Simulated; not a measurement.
# SiC/TaC: a contact from a semiconductor to a metal

Wanted: barrier heights, local density of states and T(E) for SiC/TaC. The semiconductor is SiC zinc blende(111), undoped, with its far face capped by hydrogen, and the metal is TaC rock salt(111), in direct contact. After relaxation the nearest pair at the metal is Ta–Si at 3.00 Å, at a slant. The common net has a side of 3.097 Å, which strains the semiconductor by +0.0 % and the metal by -2.2 %, against typed lattice constants near PBE's. The first steps treat the bulk crystals alone.

Method: PBE DFT, plane waves, PAW files, in the first sound run; inputs show where later runs differ.

**1. The starting structure**

The structure is cubic, space group F-43m (No. 216). The conventional cell has a = 4.380 Å, b = 4.380 Å, c = 4.380 Å, α = 90.00°, β = 90.00°, γ = 90.00°. Nearest to Si lie 4 C at 1.90 Å. C has 4 Si at 1.90 Å nearest. Farther neighbours are not listed.

**2. Layer spacing of the electrode, electrode SiC zinc blende(111)**

The electrode is held to the junction's net and relaxed along the normal; its spacing is used for the ideal lead layers.

The input, input.yaml:

```yaml
crystal:
  lattice:
    - [3.097, 0.0, 0.0]
    - [-1.5485, 2.6820806755, 0.0]
    - [0.0, 0.0, 7.5866014998]
  atoms:
    - { symbol: Si, position: [0.0, 0.0, 0.0] }
    - { symbol: C, position: [0.0, 0.0, 0.25] }
    - { symbol: Si, position: [0.3333333333, 0.6666666667, 0.3333333333] }
    - { symbol: C, position: [0.3333333333, 0.6666666667, 0.5833333333] }
    - { symbol: Si, position: [0.6666666667, 0.3333333333, 0.6666666667] }
    - { symbol: C, position: [0.6666666667, 0.3333333333, 0.9166666667] }
kpoints:
  mp_grid: { grid: [12, 12, 4] }
scf:
  occupations: { method: fermi_dirac, width: 0.1 }
  max_iter: 150
hamiltonian:
  xc: pbe
relax:
  f_tol: 0.01
  max_steps: 40
  cell: { fix: [a, b, angles] }
```

Launch:

```bash
$ dft run input.yaml --threads 4 --pin off --max-ram 10240MiB --backend cpu --events-out ev --progress --plain --runs-dir out
```

Numbers of over 12 decimals in the logs are rounded to 6 here.

Output:

```text
Engine: dft, aarch64-unknown-linux-gnu
Pseudopotentials: kind: paw
Pseudopotential: Si, paw, valence charge 4, recommended cutoff 420 eV (normal), Si.paw
Pseudopotential: C, paw, valence charge 4, recommended cutoff 420 eV (normal), C.paw
Functional definition: PBE
  parameter kappa = 0.804
  parameter beta = 0.066725
  exchange = pbe_x(kappa = kappa, mu = beta*pi^2/3)
  correlation = pbe_c(beta = beta)
Crystal: 6 atoms, lattice volume = 63.017 Å³
Basis set: ecut = 420 eV, 1225 PW (Γ), exchange–correlation on 48×48×108 points (8 copies of the dense FFT grid, shifted against one another)
Bands: 18, of which v1, the nominal top of the filled ones, is band 12 counted from 1 (11 counted from 0)
Symmetry: 18 space group operations
Space group: R3m (ITA 160), of the structure as read, at distance tolerance 4.0e-5 Å
k-points: 69 of 576 (time reversal used)
Non-local potential: Si, projectors of the file, l = 0: 2, l = 1: 2, l = 2: 2
Non-local potential: C, projectors of the file, l = 0: 2, l = 1: 2, l = 2: 1
PAW form: soft (Blöchl's): semilocal exchange-correlation on the pseudo side does not see the compensation charge
PAW one-centre angular grid: Si, 110 points (default); XC on 64 Gauss nodes
PAW one-centre angular grid: C, 110 points (default); XC on 64 Gauss nodes
Initial density: superposition of atomic densities (neutral atoms: chi_scale 0, normalization atom), corrected by the library's trained network
Initial wavefunctions: pseudopotential atomic-orbital guess
Functional: x = pbe(κ = 0.804, μ = 0.219515), c = pbe(β = 0.066725)
SCF iter   1: F=—  HF=-2661.480583 eV  |F-HF|=—  |Δ(HF+E_count)|=         —  Δρ=2.38e-3  dr2=3.80e-3  ethr=1.77e-3  ⟨swp⟩=5.7  Hψ=7146  notcnv=0
preconditioner: auto → none  [insulator: Δε(μ)=1.348 eV  Ē_g=11.854 eV  σ=0.100 eV  W_gap=1.00  n_scr=4 (ndim 8)  ℏωp=22.9 eV  f_vac=0.000  D(μ)=0.00/eV (n_scr^D=0)  ε∞_Penn≈4.7]
SCF iter   2: F=—  HF=-2661.480514 eV  |F-HF|=—  |Δ(HF+E_count)|=   6.86e-5  Δρ=5.54e-4  dr2=5.85e-5  ethr=1.58e-5  ⟨swp⟩=2.3  Hψ=2590  notcnv=0
SCF iter   3: F=—  HF=-2661.480679 eV  |F-HF|=—  |Δ(HF+E_count)|=   1.65e-4  Δρ=2.58e-4  dr2=1.20e-5  ethr=2.44e-7  ⟨swp⟩=2.8  Hψ=1980  notcnv=0
iter 4 did not close the SCF: its close was put off for the readings that it lacked (scf_convergence_deferred on its scf_iter line)
SCF iter   4: F=-2661.480725 eV  HF=-2661.480725 eV  |F-HF|=1.88e-7  |Δ(HF+E_count)|=   4.61e-5  Δρ=1.36e-5  dr2=5.17e-8  ethr=5.01e-8  ⟨swp⟩=2.0  Hψ=1946  notcnv=0
iter 5 did not close the SCF: its close was put off for the readings that it lacked (scf_convergence_deferred on its scf_iter line)
SCF iter   5: F=-2661.480725 eV  HF=-2661.480725 eV  |F-HF|=7.41e-10  |Δ(HF+E_count)|=   2.12e-7  Δρ=1.49e-6  dr2=9.24e-10  ethr=2.16e-10  ⟨swp⟩=2.0  Hψ=1968  notcnv=0
SCF iter   6: F=-2661.480725 eV  HF=-2661.480725 eV  |F-HF|=3.09e-11  |Δ(HF+E_count)|=  8.72e-10  Δρ=2.40e-7  dr2=2.16e-11  ethr=3.85e-12  ⟨swp⟩=1.4  Hψ=3467  notcnv=0
SCF 1 converged in 6 iterations: F = -2661.480725 eV  dr2 = 2.16e-11
  greatest PAW one-centre occupation: 0.643 electrons in one spin orbital (limit 2), on the C atom at site 5 (counted from 0), in its partial waves of l = 0
relax step   1: F+E_penalty+E_count = -2661.48072521 eV  Δ(F+E_penalty+E_count) = +0.000e0 eV  max|allowed force component| = 6.019e-4 eV/Å  Δτ_max = 0.0000 Å  P = -0.028 GPa  Ω = 63.017 Å³  fix = [a, b, alpha, beta, gamma]  reactions: a -0.015, b -0.015 GPa  (6 SCF iters, dr2 threshold 1.00e-7 eV, accepted)
Crystal: 6 atoms, lattice volume = 63.013 Å³
Initial density: handed on by an earlier stage of this run
Initial wavefunctions: those handed on with the density
iter 1 solved again at ethr=1.37e-9 eV; its pass at ethr=3.10e-3 eV (dr2=3.29e-7 eV) is discarded
SCF iter   1: F=—  HF=-2661.480711 eV  |F-HF|=—  |Δ(HF+E_count)|=         —  Δρ=2.20e-5  dr2=3.34e-7  ethr=1.37e-9  ⟨swp⟩=2.7  Hψ=6870  notcnv=0
preconditioner: auto → none  [insulator: Δε(μ)=1.373 eV  Ē_g=11.864 eV  σ=0.100 eV  W_gap=1.00  n_scr=4 (ndim 8)  ℏωp=22.9 eV  f_vac=0.000  D(μ)=0.00/eV (n_scr^D=0)  ε∞_Penn≈4.7]
SCF iter   2: F=—  HF=-2661.480735 eV  |F-HF|=—  |Δ(HF+E_count)|=   2.39e-5  Δρ=5.92e-6  dr2=1.72e-8  ethr=1.37e-9  ⟨swp⟩=2.0  Hψ=2070  notcnv=0
iter 3 did not close the SCF: its close was put off for the readings that it lacked (scf_convergence_deferred on its scf_iter line)
SCF iter   3: F=-2661.480735 eV  HF=-2661.480735 eV  |F-HF|=8.64e-11  |Δ(HF+E_count)|=   4.45e-9  Δρ=1.91e-6  dr2=1.30e-9  ethr=7.19e-11  ⟨swp⟩=2.1  Hψ=2054  notcnv=0
iter 4 did not close the SCF: its close was put off for the readings that it lacked (scf_convergence_deferred on its scf_iter line)
SCF iter   4: F=-2661.480735 eV  HF=-2661.480735 eV  |F-HF|=1.64e-11  |Δ(HF+E_count)|=  2.50e-11  Δρ=3.09e-7  dr2=2.37e-11  ethr=5.40e-12  ⟨swp⟩=2.0  Hψ=2072  notcnv=0
iter 5 did not close the SCF: its close was put off for the readings that it lacked (scf_convergence_deferred on its scf_iter line)
SCF iter   5: F=-2661.480735 eV  HF=-2661.480735 eV  |F-HF|=9.09e-13  |Δ(HF+E_count)|=  1.86e-11  Δρ=2.91e-8  dr2=3.26e-13  ethr=1.00e-12  ⟨swp⟩=1.0  Hψ=1242  notcnv=0
iter 6 did not close the SCF: its close was put off for the readings that it lacked (scf_convergence_deferred on its scf_iter line)
SCF iter   6: F=-2661.480735 eV  HF=-2661.480735 eV  |F-HF|=4.55e-13  |Δ(HF+E_count)|=  4.55e-13  Δρ=5.73e-9  dr2=1.10e-14  ethr=1.00e-12  ⟨swp⟩=1.0  Hψ=1242  notcnv=0
SCF iter   7: F=-2661.480735 eV  HF=-2661.480735 eV  |F-HF|=0.00e0  |Δ(HF+E_count)|=  1.36e-12  Δρ=1.24e-9  dr2=7.56e-16  ethr=1.00e-12  ⟨swp⟩=1.0  Hψ=2760  notcnv=0
SCF 2 converged in 7 iterations: F = -2661.480735 eV  dr2 = 7.56e-16
relax step   2: F+E_penalty+E_count = -2661.48073472 eV  Δ(F+E_penalty+E_count) = -9.504e-6 eV  max|allowed force component| = 1.022e-3 eV/Å  Δτ_max = 0.0000 Å  P = -0.011 GPa  Ω = 63.013 Å³  energy of the carried Pulay correction = +8.637e-6 eV  fix = [a, b, alpha, beta, gamma]  reactions: a -0.010, b -0.010 GPa  (7 SCF iters, dr2 threshold 7.10e-9 eV, accepted)
Initial wavefunctions: pseudopotential atomic-orbital guess (no wavefunctions were taken with the density)
iter 1 solved again at ethr=7.88e-8 eV; its pass at ethr=3.10e-3 eV (dr2=1.89e-5 eV) is discarded
SCF iter   1: F=—  HF=-2661.480711 eV  |F-HF|=—  |Δ(HF+E_count)|=         —  Δρ=4.10e-6  dr2=4.73e-9  ethr=7.88e-8  ⟨swp⟩=3.0  Hψ=10492  notcnv=0
eigensolver tolerance schedule: the retry pair's looser diagonalisation over-reported the residual by 3996.91 of it (diagonalisation noise at 0.11 of the residual, at the tolerance the schedule requests for it); recorded, not acted on — ethr = c·dr2/N_el stays at c = 1.0e-1
SCF iter   2: F=—  HF=-2661.480735 eV  |F-HF|=—  |Δ(HF+E_count)|=   2.40e-5  Δρ=2.24e-6  dr2=1.79e-9  ethr=1.97e-11  ⟨swp⟩=3.0  Hψ=2815  notcnv=0
SCF iter   3: F=—  HF=-2661.480735 eV  |F-HF|=—  |Δ(HF+E_count)|=  2.13e-10  Δρ=1.44e-6  dr2=6.54e-10  ethr=7.44e-12  ⟨swp⟩=1.0  Hψ=1242  notcnv=0
SCF iter   4: F=—  HF=-2661.480735 eV  |F-HF|=—  |Δ(HF+E_count)|=  4.27e-11  Δρ=9.20e-7  dr2=2.44e-10  ethr=2.73e-12  ⟨swp⟩=1.0  Hψ=1242  notcnv=0
SCF iter   5: F=—  HF=-2661.480735 eV  |F-HF|=—  |Δ(HF+E_count)|=  1.82e-12  Δρ=7.00e-7  dr2=1.37e-10  ethr=1.02e-12  ⟨swp⟩=1.0  Hψ=1242  notcnv=0
SCF iter   6: F=—  HF=-2661.480735 eV  |F-HF|=—  |Δ(HF+E_count)|=  9.09e-13  Δρ=5.39e-7  dr2=8.16e-11  ethr=1.00e-12  ⟨swp⟩=1.0  Hψ=1242  notcnv=0
iter 7 did not close the SCF: its close was put off for the readings that it lacked (scf_convergence_deferred on its scf_iter line)
SCF iter   7: F=-2661.480735 eV  HF=-2661.480735 eV  |F-HF|=1.82e-12  |Δ(HF+E_count)|=  9.09e-13  Δρ=2.86e-7  dr2=2.31e-11  ethr=1.00e-12  ⟨swp⟩=1.0  Hψ=1242  notcnv=0
iter 8 did not close the SCF: its close was put off for the readings that it lacked (scf_convergence_deferred on its scf_iter line)
SCF iter   8: F=-2661.480735 eV  HF=-2661.480735 eV  |F-HF|=4.55e-13  |Δ(HF+E_count)|=  9.09e-13  Δρ=1.04e-7  dr2=3.04e-12  ethr=1.00e-12  ⟨swp⟩=1.0  Hψ=1242  notcnv=0
iter 9 did not close the SCF: its close was put off for the readings that it lacked (scf_convergence_deferred on its scf_iter line)
SCF iter   9: F=-2661.480735 eV  HF=-2661.480735 eV  |F-HF|=4.55e-13  |Δ(HF+E_count)|=  9.09e-13  Δρ=3.64e-8  dr2=3.63e-13  ethr=1.00e-12  ⟨swp⟩=1.0  Hψ=1242  notcnv=0
iter 10 did not close the SCF: its close was put off for the readings that it lacked (scf_convergence_deferred on its scf_iter line)
SCF iter  10: F=-2661.480735 eV  HF=-2661.480735 eV  |F-HF|=1.36e-12  |Δ(HF+E_count)|=  4.55e-13  Δρ=3.81e-10  dr2=8.67e-17  ethr=1.00e-12  ⟨swp⟩=1.0  Hψ=1242  notcnv=0
SCF iter  11: F=-2661.480735 eV  HF=-2661.480735 eV  |F-HF|=9.09e-13  |Δ(HF+E_count)|=  9.09e-13  Δρ=4.02e-10  dr2=8.26e-17  ethr=1.00e-12  ⟨swp⟩=1.0  Hψ=2766  notcnv=0
SCF 3 converged in 11 iterations: F = -2661.480735 eV  dr2 = 8.26e-17
relax step   3: F+E_penalty+E_count = -2661.48073472 eV  Δ(F+E_penalty+E_count) = +2.274e-12 eV  max|allowed force component| = 1.022e-3 eV/Å  Δτ_max = 0.0000 Å  P = -0.012 GPa  Ω = 63.013 Å³  fix = [a, b, alpha, beta, gamma]  reactions: a -0.011, b -0.011 GPa  stress off target by 1.37e-2 GPa on what of the cell is left free  SCF on the basis re-selected at this cell (its energy is not comparable with the rows above)  (11 SCF iters)
basis re-selected at this cell: Δ(F+E_penalty+E_count) = +2.274e-12 eV, ΔP = -0.000 GPa vs the last step (what re-selecting the basis moved, of the pressure what is left beyond the Pulay correction that the steps carried, after the strain that the cell walked since its last selection, with what the two solves' SCF thresholds leave and, on support functions, any second-order correction that the steps lacked; it is no  [...]
SCF converged after 11 iterations
Free energy (F): -2661.480735 eV
Harris-Foulkes:  -2661.480735 eV  (|F-HF|=9.09e-13)
Internal energy: -2661.480680 eV  (E = F + TS)
E sigma→0 (E₀):  -2661.480708 eV
Entropy (-TS):   -0.000054 eV (-0.009 meV/atom)
Fermi energy:    10.071551 eV
--- Per-component energies (eV) ---
  E_band       = 82.509951
  E_kinetic    = 404.742827
  E_local      = -315.956988  (includes V_loc(G=0)·N_el)
  E_nonlocal   = 154.990211
  E_hartree    = 96.611039
  E_xc         = -315.708293
  E_vxc        = -327.066085  (∫ρ·V_xc dr)
  E_paw        = -1836.062422  (= ΣΔE_a)
  E_vpaw       = -27.422126  (= ΣTr[D̂ρ^β])
  E_aug_tail   = 0.000034  (compensation charges beyond the density's cutoff)
  E_ewald      = -850.097088
  E_smearing   = -0.000054  (= −TS)
  E_closure    = 0.000000  (closes the sum)
  Σ components = -2661.480735   (vs F -2661.480735, Δ=0.00e0)
--- Forces (eV/Å), atoms counted from 1 ---
  atom   1  Si    -0.00000000     0.00000000     0.00102225
  atom   2  C      0.00000000    -0.00000000    -0.00102214
  atom   3  Si    -0.00000000     0.00000000     0.00102225
  atom   4  C      0.00000000    -0.00000000    -0.00102214
  atom   5  Si    -0.00000000     0.00000000     0.00102225
  atom   6  C      0.00000000    -0.00000000    -0.00102214
  max |Σ_I F_I| component: 3.54e-7 eV/Å
--- Stress (GPa, compression-positive) ---
       -0.010601       0.000000      -0.000000
        0.000000      -0.010601      -0.000000
       -0.000000      -0.000000      -0.013740
  P = ⅓ Tr σ = -0.0116 GPa (-0.116 kbar)
--- Relaxed structure (2 steps of the walk, 2 accepted, 1 SCFs on fresh bases) ---
  F+E_penalty+E_count = -2661.48073472 eV   max|allowed force component| = 1.022e-3 eV/Å   (the final SCF, on the basis selected at the relaxed cell)
  cell:  # Å, volume = 63.0125 Å³
    - [3.097000, 0, 0]
    - [-1.548500, 2.682081, 0]
    - [0, 0, 7.586017]
  atoms:
    - { symbol: Si, position: [0, 0, -3.873759538431512e-6] }
    - { symbol: C, position: [0, 0, 0.250004] }
    - { symbol: Si, position: [0.333333, 0.666667, 0.333329] }
    - { symbol: C, position: [0.333333, 0.666667, 0.583337] }
    - { symbol: Si, position: [0.666667, 0.333333, 0.666663] }
    - { symbol: C, position: [0.666667, 0.333333, 0.916671] }
```

Elapsed: 6.6 s, on 4 threads of Arm Neoverse V1, shared host; peak memory 0.43 GiB; 25 s of CPU time.

Little changed from the start: no atom moved by 0.005 Å and no cell edge by 0.1 %.

This step gave:

```yaml
free_energy: -2661.4807 eV
fermi_energy: 10.07 eV
pressure: -0.01165 GPa
```

**3. The strained electrode, electrode TaC rock salt(111)**

System of this step: TaC. The structure is trigonal, space group R-3m (No. 166). Conventional cell: a = 3.097 Å, b = 3.097 Å, c = 7.881 Å, α = 90.00°, β = 90.00°, γ = 120.00°. Nearest to Ta lie 6 C at 2.22 Å. Nearest to C lie 6 Ta at 2.22 Å. Farther neighbours are not listed.

The electrode is held to the junction's net and relaxed along the normal; its spacing is used for the ideal lead layers.

input.yaml, the sections that differ from step 2:

```yaml
crystal:
  lattice:
    - [3.097, 0.0, 0.0]
    - [-1.5485, 2.6820806755, 0.0]
    - [0.0, 0.0, 7.8810501371]
  atoms:
    - { symbol: Ta, position: [0.0, 0.0, 0.0] }
    - { symbol: C, position: [0.3333333333, 0.6666666667, 0.1666666667] }
    - { symbol: Ta, position: [0.6666666667, 0.3333333333, 0.3333333333] }
    - { symbol: C, position: [0.0, 0.0, 0.5] }
    - { symbol: Ta, position: [0.3333333333, 0.6666666667, 0.6666666667] }
    - { symbol: C, position: [0.6666666667, 0.3333333333, 0.8333333333] }
# kpoints, scf, hamiltonian, relax: as in step 2
```

Output:

```text
[...]
Crystal: 6 atoms, lattice volume = 65.463 Å³
Basis set: ecut = 420 eV, 1263 PW (Γ), exchange–correlation on 48×48×108 points (8 copies of the dense FFT grid, shifted against one another)
Bands: 32, of which v1, the nominal top of the filled ones, is band 26 counted from 1 (25 counted from 0)
Symmetry: 36 space group operations
[...]
k-points: 69 of 576
[...]
SCF iter   1: F=—  HF=-30553.066335 eV  |F-HF|=—  |Δ(HF+E_count)|=         —  Δρ=1.98e-3  dr2=1.59e-3  ethr=1.77e-3  ⟨swp⟩=5.3  Hψ=8981  notcnv=0
[...]
SCF iter   6: F=-30553.066419 eV  HF=-30553.066419 eV  |F-HF|=5.75e-10  |Δ(HF+E_count)|=   1.79e-9  Δρ=2.36e-6  dr2=2.33e-9  ethr=1.95e-10  ⟨swp⟩=2.9  Hψ=7526  notcnv=0
SCF 1 converged in 6 iterations: F = -30553.066419 eV  dr2 = 2.33e-9
[...]
relax step   1: F+E_penalty+E_count = -30553.06641936 eV  Δ(F+E_penalty+E_count) = +0.000e0 eV  max|allowed force component| = 1.011e-26 eV/Å  Δτ_max = 0.0000 Å  P = +9.322 GPa  Ω = 65.463 Å³  fix = [a, b, alpha, beta, gamma]  reactions: a +14.243, b +14.243 GPa  (6 SCF iters, dr2 threshold 1.00e-7 eV, accepted)
Crystal: 6 atoms, lattice volume = 65.354 Å³
[...]
SCF iter   4: F=-30553.066641 eV  HF=-30553.066641 eV  |F-HF|=1.02e-9  |Δ(HF+E_count)|=   2.00e-7  Δρ=5.19e-6  dr2=1.36e-8  ethr=1.18e-9  ⟨swp⟩=4.0  Hψ=6996  notcnv=0
SCF 2 converged in 4 iterations: F = -30553.066641 eV  dr2 = 1.36e-8
relax step   2: F+E_penalty+E_count = -30553.06664083 eV  Δ(F+E_penalty+E_count) = -2.215e-4 eV  max|allowed force component| = 2.094e-26 eV/Å  Δτ_max = 0.0000 Å  P = +9.923 GPa  Ω = 65.354 Å³  energy of the carried Pulay correction = +2.106e-4 eV  fix = [a, b, alpha, beta, gamma]  reactions: a +14.639, b +14.639 GPa  (4 SCF iters, dr2 threshold 6.00e-7 eV, accepted)
Crystal: 6 atoms, lattice volume = 65.407 Å³
[...]
SCF iter   3: F=-30553.066619 eV  HF=-30553.066619 eV  |F-HF|=7.07e-8  |Δ(HF+E_count)|=   3.88e-7  Δρ=1.77e-5  dr2=1.67e-7  ethr=1.18e-9  ⟨swp⟩=4.3  Hψ=7017  notcnv=0
SCF 3 converged in 3 iterations: F = -30553.066619 eV  dr2 = 1.67e-7
relax step   3: F+E_penalty+E_count = -30553.06661938 eV  Δ(F+E_penalty+E_count) = +2.145e-5 eV  max|allowed force component| = 4.832e-27 eV/Å  Δτ_max = 0.0000 Å  P = +9.631 GPa  Ω = 65.407 Å³  energy of the carried Pulay correction = +1.085e-4 eV  fix = [a, b, alpha, beta, gamma]  reactions: a +14.447, b +14.447 GPa  (3 SCF iters, dr2 threshold 6.00e-7 eV, accepted)
[...]
SCF iter   4: F=-30553.066508 eV  HF=-30553.066508 eV  |F-HF|=0.00e0  |Δ(HF+E_count)|=  1.27e-10  Δρ=2.32e-7  dr2=2.59e-11  ethr=1.00e-12  ⟨swp⟩=4.8  Hψ=7626  notcnv=0
SCF 4 converged in 4 iterations: F = -30553.066508 eV  dr2 = 2.59e-11
relax step   4: F+E_penalty+E_count = -30553.06650755 eV  Δ(F+E_penalty+E_count) = +1.118e-4 eV  max|allowed force component| = 4.967e-28 eV/Å  Δτ_max = 0.0000 Å  P = +9.629 GPa  Ω = 65.407 Å³  fix = [a, b, alpha, beta, gamma]  reactions: a +14.445, b +14.445 GPa  stress off target by 5.01e-3 GPa on what of the cell is left free  SCF on the basis re-selected at this cell (its energy is not comparable with the rows above)  (4 SCF iters)
[...]
SCF converged after 4 iterations
Free energy (F): -30553.066508 eV
[...]
Internal energy: -30553.006641 eV  (E = F + TS)
E sigma→0 (E₀):  -30553.036574 eV
Entropy (-TS):   -0.059866 eV (-9.978 meV/atom)
Fermi energy:    20.313219 eV
[...]
--- Stress (GPa, compression-positive) ---
       14.445397       0.000000       0.000000
        0.000000      14.445397      -0.000000
        0.000000       0.000000      -0.005007
  P = ⅓ Tr σ = 9.6286 GPa (96.286 kbar)
--- Relaxed structure (3 steps of the walk, 3 accepted, 1 SCFs on fresh bases) ---
[...]
cell:  # Å, volume = 65.4070 Å³
    - [3.097000, 0, 0]
    - [-1.548500, 2.682081, 0]
    - [0, 0, 7.874284]
  atoms:
    - { symbol: Ta, position: [0, 0, 0] }
    - { symbol: C, position: [0.333333, 0.666667, 0.166667] }
    - { symbol: Ta, position: [0.666667, 0.333333, 0.333333] }
    - { symbol: C, position: [0, 0, 0.500000] }
    - { symbol: Ta, position: [0.333333, 0.666667, 0.666667] }
    - { symbol: C, position: [0.666667, 0.333333, 0.833333] }
```

Elapsed: 6.2 s, on 4 threads; peak memory 0.44 GiB; 23 s of CPU time.

Little changed from the start: no atom moved by 0.005 Å and no cell edge by 0.1 %.

Numbers from this step:

| Item | Value |
| --- | --- |
| free energy | -30553.0665 eV |
| Fermi energy | 20.31 eV |
| pressure | 9.629 GPa |

(Continued in part 2 of 5.)

[Logs are printed without paths, hosts, clocks, repeated set-up lines and the standing remarks that a program may print on its own settings, such as how far it seeks lower states.]

[Hosts, paths, dates, database ids (printed as entryN), source tags and the programs' standing remarks are cut or masked in the printed files.]
